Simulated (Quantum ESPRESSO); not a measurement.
# The valence band of HfO2 as photoemission sees it

Wanted: projected DOS of HfO2, weighted into photoemission and X-ray emission spectra, at several levels of theory.

Main program and level: Quantum ESPRESSO 7.5; DFT, PBE, plane waves, ultrasoft GBRV pseudopotentials, scalar-relativistic, in the first sound run; inputs show where later runs differ.

## (1) The starting structure

Symmetry: Fm-3m, No. 225, cubic system. The conventional cell has a = 5.115 Å, b = 5.115 Å, c = 5.115 Å, α = 90.00°, β = 90.00°, γ = 90.00°. Nearest to Hf lie 8 O at 2.21 Å. O has 4 Hf at 2.21 Å nearest. Farther neighbours and most contacts between anions are not listed.

## (2) The base run: self-consistent run

First the self-consistent run; potential, DOS and bands follow from it in later steps.

File scf.in:

```
&control
  calculation = 'scf'
  prefix = 'pes'
  outdir = './tmp'
  pseudo_dir = './pp'
  tprnfor = .true.
  tstress = .true.
/
&system
  ibrav = 0
  nat = 3
  ntyp = 2
  ecutwfc = 40.0
  ecutrho = 200.0
  occupations = 'smearing'
  nbnd = 22
  smearing = 'fd'
  degauss = 0.00147
/
&electrons
  conv_thr = 1.8e-08
  mixing_beta = 0.5
  electron_maxstep = 120
/
ATOMIC_SPECIES
Hf 178.4900 hf_pbe_v1.uspp.F.UPF
O 15.9990 o_pbe_v1.2.uspp.F.UPF
CELL_PARAMETERS angstrom
 0.000000000 2.557500000 2.557500000
 2.557500000 0.000000000 2.557500000
 2.557500000 2.557500000 0.000000000
ATOMIC_POSITIONS crystal
Hf 0.000000000 0.000000000 0.000000000
O 0.750000000 0.750000000 0.750000000
O 0.250000000 0.250000000 0.250000000
K_POINTS automatic
10 10 10 0 0 0
```

Launch:

```
> OMP_NUM_THREADS=1 mpirun -n 4 pw.x -nk 4 -in scf.in > scf.out
```

Log:

```text
Program PWSCF v.7.5 starts

     This program is part of the open-source Quantum ESPRESSO suite
     for quantum simulation of materials; please cite
         "P. Giannozzi et al., J. Phys.:Condens. Matter 21 395502 (2009);
         "P. Giannozzi et al., J. Phys.:Condens. Matter 29 465901 (2017);
         "P. Giannozzi et al., J. Chem. Phys. 152 154105 (2020);
          URL
     in publications or presentations arising from this work. More details at

     Parallel version (MPI & OpenMP), running on       4 processor cores
     Number of MPI processes:                 4
     Threads/MPI process:                     1

     MPI processes distributed on     1 nodes
     321541 MiB available memory on the printing compute node when the environment starts

     Current dimensions of program PWSCF are:
     Max number of different atomic species (ntypx) = 10
     Max number of k-points (npk) =  40000
     Max angular momentum in pseudopotentials (lmaxx) =  4
     Message from routine setup:
     using ibrav=0 with symmetry is DISCOURAGED, use correct ibrav instead

     K-points division:     npool     =       4
     Subspace diagonalization in iterative solution of the eigenvalue problem:
     a serial algorithm will be used

     G-vector sticks info
     --------------------
     sticks:   dense  smooth     PW     G-vecs:    dense   smooth      PW
     Sum         649     511    163                10849     7727    1411

     Using Slab Decomposition

     bravais-lattice index     =            0
     lattice parameter (alat)  =       6.8349  a.u.
     unit-cell volume          =     225.7738 (a.u.)^3
     number of atoms/cell      =            3
     number of atomic types    =            2
     number of electrons       =        24.00
     number of Kohn-Sham states=           22
     kinetic-energy cutoff     =      40.0000  Ry
     charge density cutoff     =     200.0000  Ry
     scf convergence threshold =      1.8E-08
     mixing beta               =       0.5000
     number of iterations used =            8  plain     mixing
     Exchange-correlation= SLA  PW   PBE  PBE
                           (   1   4   3   4   0   0   0)

     celldm(1)=   6.834858  celldm(2)=   0.000000  celldm(3)=   0.000000
     celldm(4)=   0.000000  celldm(5)=   0.000000  celldm(6)=   0.000000

     crystal axes: (cart. coord. in units of alat)
               a(1) = (   0.000000   0.707107   0.707107 )
               a(2) = (   0.707107   0.000000   0.707107 )
               a(3) = (   0.707107   0.707107   0.000000 )

     reciprocal axes: (cart. coord. in units 2 pi/alat)
               b(1) = ( -0.707107  0.707107  0.707107 )
               b(2) = (  0.707107 -0.707107  0.707107 )
               b(3) = (  0.707107  0.707107 -0.707107 )

     PseudoPot. # 1 for Hf read from file:
     ./pp/hf_pbe_v1.uspp.F.UPF
     Pseudo is Ultrasoft + core correction, Zval = 12.0
     Generated by new atomic code, or converted to UPF format
     Using radial grid of  921 points,  8 beta functions with:
                l(1) =   0
                l(2) =   0
                l(3) =   0
                l(4) =   1
                l(5) =   1
                l(6) =   2
                l(7) =   2
                l(8) =   3
     Q(r) pseudized with  6 coefficients,  rinner =    1.200   1.200   1.200
                                                       1.200   1.200   1.200
                                                       1.200

     PseudoPot. # 2 for O  read from file:
     ./pp/o_pbe_v1.2.uspp.F.UPF
     Pseudo is Ultrasoft + core correction, Zval =  6.0
     Generated by new atomic code, or converted to UPF format
     Using radial grid of  737 points,  5 beta functions with:
                l(1) =   0
                l(2) =   0
                l(3) =   1
                l(4) =   1
                l(5) =   2
     Q(r) pseudized with  8 coefficients,  rinner =    0.900   0.900   0.900
                                                       0.900   0.900

     atomic species   valence    mass     pseudopotential
     Hf               12.00   178.49000     Hf( 1.00)
     O                 6.00    15.99900     O ( 1.00)

     48 Sym. Ops., with inversion, found

   Cartesian axes

     site n.     atom                  positions (alat units)
         1        Hf     tau(   1) = (   0.0000000   0.0000000   0.0000000  )
         2        O      tau(   2) = (   1.0606602   1.0606602   1.0606602  )
         3        O      tau(   3) = (   0.3535534   0.3535534   0.3535534  )

     number of k points=    47  Fermi-Dirac smearing, width (Ry)=  0.0015
                       cart. coord. in units 2pi/alat
        k(    1) = (   0.0000000   0.0000000   0.0000000), wk =   0.0020000
        k(    2) = (   0.0707107   0.0707107  -0.0707107), wk =   0.0160000
        k(    3) = (   0.1414214   0.1414214  -0.1414214), wk =   0.0160000
        k(    4) = (   0.2121320   0.2121320  -0.2121320), wk =   0.0160000
        k(    5) = (   0.2828427   0.2828427  -0.2828427), wk =   0.0160000
        k(    6) = (  -0.3535534  -0.3535534   0.3535534), wk =   0.0080000
        k(    7) = (   0.1414214  -0.0000000   0.0000000), wk =   0.0120000
        k(    8) = (   0.2121320   0.0707107  -0.0707107), wk =   0.0480000
        k(    9) = (   0.2828427   0.1414214  -0.1414214), wk =   0.0480000
        k(   10) = (   0.3535534   0.2121320  -0.2121320), wk =   0.0480000
        k(   11) = (  -0.2828427  -0.4242641   0.4242641), wk =   0.0480000
        k(   12) = (  -0.2121320  -0.3535534   0.3535534), wk =   0.0480000
        k(   13) = (  -0.1414214  -0.2828427   0.2828427), wk =   0.0480000
        k(   14) = (  -0.0707107  -0.2121320   0.2121320), wk =   0.0480000
        k(   15) = (   0.0000000  -0.1414214   0.1414214), wk =   0.0240000
        k(   16) = (   0.2828427  -0.0000000   0.0000000), wk =   0.0120000
[...]
k(   40) = (   0.0000000  -0.2828427   0.4242641), wk =   0.0480000
        k(   41) = (  -0.1414214  -0.5656854   0.7071068), wk =   0.0480000
        k(   42) = (  -0.0707107  -0.4949747   0.6363961), wk =   0.0960000
        k(   43) = (  -0.0000000  -0.4242641   0.5656854), wk =   0.0480000
        k(   44) = (  -0.7071068   0.1414214   0.0000000), wk =   0.0240000
        k(   45) = (  -0.1414214  -0.4242641   0.7071068), wk =   0.0480000
        k(   46) = (  -0.0707107  -0.3535534   0.6363961), wk =   0.0480000
        k(   47) = (  -0.7071068   0.2828427   0.0000000), wk =   0.0240000

     Dense  grid:    10849 G-vectors     FFT dimensions: (  32,  32,  32)

[...]
21.6417  21.6417  24.8633  27.2541  27.2541  34.9530

          k = 0.2121 0.2121-0.2121 (   956 PWs)   bands (ev):

   -49.1885 -17.9369 -17.7070 -17.7070  -5.6482  -4.1940   7.5121   7.5121
     8.5545   9.7390  10.4856  10.4856  16.6461  16.6461  18.8511  21.2684
    21.3327  21.3327  24.0789  28.6119  28.6119  33.9716

          k = 0.2828 0.2828-0.2828 (   951 PWs)   bands (ev):

   -49.1854 -18.0301 -17.7182 -17.7182  -5.3834  -4.3014   7.7657   7.7657
     9.1407   9.2244  10.2795  10.2795  16.6338  16.6338  18.7282  21.1985
    21.1985  21.3397  23.9797  30.1070  30.1070  33.4894

          k =-0.3536-0.3536 0.3536 (   960 PWs)   bands (ev):

   -49.1843 -18.0651 -17.7226 -17.7226  -5.3124  -4.3030   7.8577   7.8577
     9.0224   9.3596  10.2250  10.2250  16.5841  16.5841  18.8265  21.0172
    21.1750  21.1750  24.2341  30.8737  30.8737  33.7825

          k = 0.1414-0.0000 0.0000 (   953 PWs)   bands (ev):

   -49.1948 -17.7200 -17.6882 -17.6882  -6.3301  -3.7305   6.9480   6.9480
     7.2451  10.5674  11.4456  11.4456  16.0139  16.1863  18.2502  21.7579
    21.7579  21.9629  25.5056  26.4395  26.4395  33.7379

          k = 0.2121 0.0707-0.0707 (   954 PWs)   bands (ev):

   -49.1924 -17.7948 -17.7011 -17.6983  -6.0617  -3.9347   7.1296   7.1493
     7.8209   9.8127  11.2257  11.2950  16.2580  16.4627  18.8977  21.1265
    21.3705  21.7302  25.1208  27.0353  27.0695  34.6747

          k = 0.2828 0.1414-0.1414 (   964 PWs)   bands (ev):

[...]
21.0755  21.5621  24.5407  28.0970  28.1660  33.5295

          k = 0.3536 0.2121-0.2121 (   966 PWs)   bands (ev):

[...]
20.9877  21.8767  24.1388  29.3933  29.6472  33.0731

          k =-0.2828-0.4243 0.4243 (   968 PWs)   bands (ev):

[...]
21.0294  21.7569  24.3216  30.5418  30.6023  32.6755

          k =-0.2121-0.3536 0.3536 (   963 PWs)   bands (ev):

[...]
21.1178  21.8202  24.2366  29.7943  30.9015  32.7908

          k =-0.1414-0.2828 0.2828 (   958 PWs)   bands (ev):

[...]
21.3007  21.8300  24.1734  28.5016  29.6225  33.0322

          k =-0.0707-0.2121 0.2121 (   957 PWs)   bands (ev):

[...]
21.3719  21.6193  24.7518  27.3824  28.0487  33.7163

          k = 0.0000-0.1414 0.1414 (   955 PWs)   bands (ev):

[...]
21.4592  21.9332  25.2964  26.6930  26.8737  34.4062

          k = 0.2828-0.0000 0.0000 (   966 PWs)   bands (ev):

[...]
20.9792  21.3230  25.1280  27.3605  27.3605  33.5081

          k = 0.3536 0.0707-0.0707 (   963 PWs)   bands (ev):

[...]
k = 0.4243 0.1414-0.1414 (   964 PWs)   bands (ev):

[...]
k =-0.2121-0.4950 0.4950 (   960 PWs)   bands (ev):

[...]
k =-0.1414-0.4243 0.4243 (   963 PWs)   bands (ev):

[...]
k =-0.0707-0.3536 0.3536 (   964 PWs)   bands (ev):

[...]
k = 0.0000-0.2828 0.2828 (   967 PWs)   bands (ev):

[...]
k = 0.4243 0.0000-0.0000 (   966 PWs)   bands (ev):

[...]
k = 0.4950 0.0707-0.0707 (   972 PWs)   bands (ev):

[...]
k =-0.1414-0.5657 0.5657 (   963 PWs)   bands (ev):

[...]
k =-0.0707-0.4950 0.4950 (   965 PWs)   bands (ev):

[...]
k =-0.0000-0.4243 0.4243 (   967 PWs)   bands (ev):

[...]
k = 0.5657-0.0000 0.0000 (   962 PWs)   bands (ev):

[...]
k =-0.0707-0.6364 0.6364 (   967 PWs)   bands (ev):

[...]
k = 0.0000-0.5657 0.5657 (   959 PWs)   bands (ev):

[...]
k =-0.7071 0.0000 0.0000 (   982 PWs)   bands (ev):

[...]
k = 0.2828 0.1414 0.0000 (   960 PWs)   bands (ev):

[...]
k = 0.3536 0.2121-0.0707 (   962 PWs)   bands (ev):

[...]
k =-0.2828-0.4243 0.5657 (   962 PWs)   bands (ev):

[...]
k =-0.2121-0.3536 0.4950 (   964 PWs)   bands (ev):

[...]
k = 0.4243 0.1414-0.0000 (   971 PWs)   bands (ev):

[...]
k =-0.2121-0.4950 0.6364 (   968 PWs)   bands (ev):

[...]
k =-0.1414-0.4243 0.5657 (   968 PWs)   bands (ev):

[...]
k =-0.0707-0.3536 0.4950 (   965 PWs)   bands (ev):

[...]
k = 0.0000-0.2828 0.4243 (   960 PWs)   bands (ev):

[...]
k =-0.1414-0.5657 0.7071 (   975 PWs)   bands (ev):

[...]
k =-0.0707-0.4950 0.6364 (   968 PWs)   bands (ev):

[...]
k =-0.0000-0.4243 0.5657 (   968 PWs)   bands (ev):

[...]
20.3120  24.2257  25.4552  27.0514  29.5307  32.3978

          k =-0.7071 0.1414 0.0000 (   970 PWs)   bands (ev):

   -49.1803 -18.0596 -17.8184 -17.7897  -4.7850  -4.5081   5.9455   8.2597
     8.7879  10.3383  10.5865  11.9594  16.0733  17.3991  18.5439  19.7001
    20.0556  25.2647  25.5696  26.1523  28.9206  30.3146

          k =-0.1414-0.4243 0.7071 (   974 PWs)   bands (ev):

   -49.1813 -17.9838 -17.8777 -17.7718  -4.7312  -4.6437   6.8836   7.4258
     8.9495   9.8137  10.8667  11.3579  16.6145  17.0713  19.0874  19.2672
    20.2982  23.7751  25.4727  28.1077  28.5480  31.3635

          k =-0.0707-0.3536 0.6364 (   958 PWs)   bands (ev):

   -49.1807 -17.9572 -17.9204 -17.7792  -4.7096  -4.6121   6.9962   7.1328
     9.2881   9.5858  10.7670  11.6126  16.7160  17.0945  18.9212  19.1523
    20.2368  24.2994  25.4763  28.0109  28.1900  31.9238

          k =-0.7071 0.2828 0.0000 (   964 PWs)   bands (ev):

   -49.1803 -17.9866 -17.8943 -17.7904  -4.6970  -4.5913   6.5455   7.4411
     9.2346   9.8251  10.6649  11.8453  16.6260  17.2066  18.7552  19.1594
    20.1339  24.8316  25.7722  26.9628  28.2965  31.1569

     the Fermi energy is    14.0157 ev

!    total energy              =    -224.02939168 Ry
     estimated scf accuracy    <          2.9E-09 Ry
     smearing contrib. (-TS)   =       0.00000000 Ry
     internal energy E=F+TS    =    -224.02939168 Ry

     The total energy is F=E-TS. E is the sum of the following terms:
     one-electron contribution =     -27.12611986 Ry
     hartree contribution      =      28.07420366 Ry
     xc contribution           =     -90.51074924 Ry
     ewald contribution        =    -134.46672625 Ry

     convergence has been achieved in   9 iterations

     negative rho (up, down):  1.170E-01 0.000E+00

     Forces acting on atoms (cartesian axes, Ry/au):

     atom    1 type  1   force =    -0.00000000   -0.00000000    0.00000000
     atom    2 type  2   force =     0.00000000    0.00000000    0.00000000
     atom    3 type  2   force =    -0.00000000   -0.00000000   -0.00000000

     Total force =     0.000000     Total SCF correction =     0.000000

     Computing stress (Cartesian axis) and pressure

     negative rho (up, down):  1.170E-01 0.000E+00
          total   stress  (Ry/bohr**3)                   (kbar)     P=      -50.22
  -0.00034142   0.00000000   0.00000000          -50.22        0.00        0.00
   0.00000000  -0.00034142  -0.00000000            0.00      -50.22       -0.00
   0.00000000  -0.00000000  -0.00034142            0.00       -0.00      -50.22

     XML data file, charge density, pseudopotentials, collected wavefunctions

     Called by init_run:

     Called by electrons:

     Called by c_bands:

     Called by *egterg:

     Called by h_psi:
                                        0.00s GPU  (     374 calls)

     General routines

     Parallel routines

=------------------------------------------------------------------------------=
   JOB DONE.
=------------------------------------------------------------------------------=
```

Elapsed: 7 s, on 4 MPI ranks of Intel Xeon Platinum 8259CL at 2.50GHz (Skylake/Cascade Lake), shared host.

Numbers from this step:

* free energy: -3048.0752 eV
* Fermi energy: 14.02 eV
* pressure: -5.022 GPa
* gap on the k-mesh: 3.772 eV

At this level the gap is 3.77 eV on the k-mesh of the self-consistent run, which can miss the band edges.

(Part 1 of 17 ends here.)

[Logs are printed without paths, hosts, clocks, repeated set-up lines and the standing remarks that a program may print on its own settings, such as how far it seeks lower states.]

[Hosts, paths, dates, database ids (printed as entryN), source tags and the programs' standing remarks are cut or masked in the printed files.]

[Maps of the electrostatic potential energy from the unnamed code leave out the sawtooth potential of an applied field or a dipole correction, so their vacuum need not be flat; work functions include it.]

[Peak lists hold at most the 14 tallest peaks of each spectrum; further lines can be left out.]
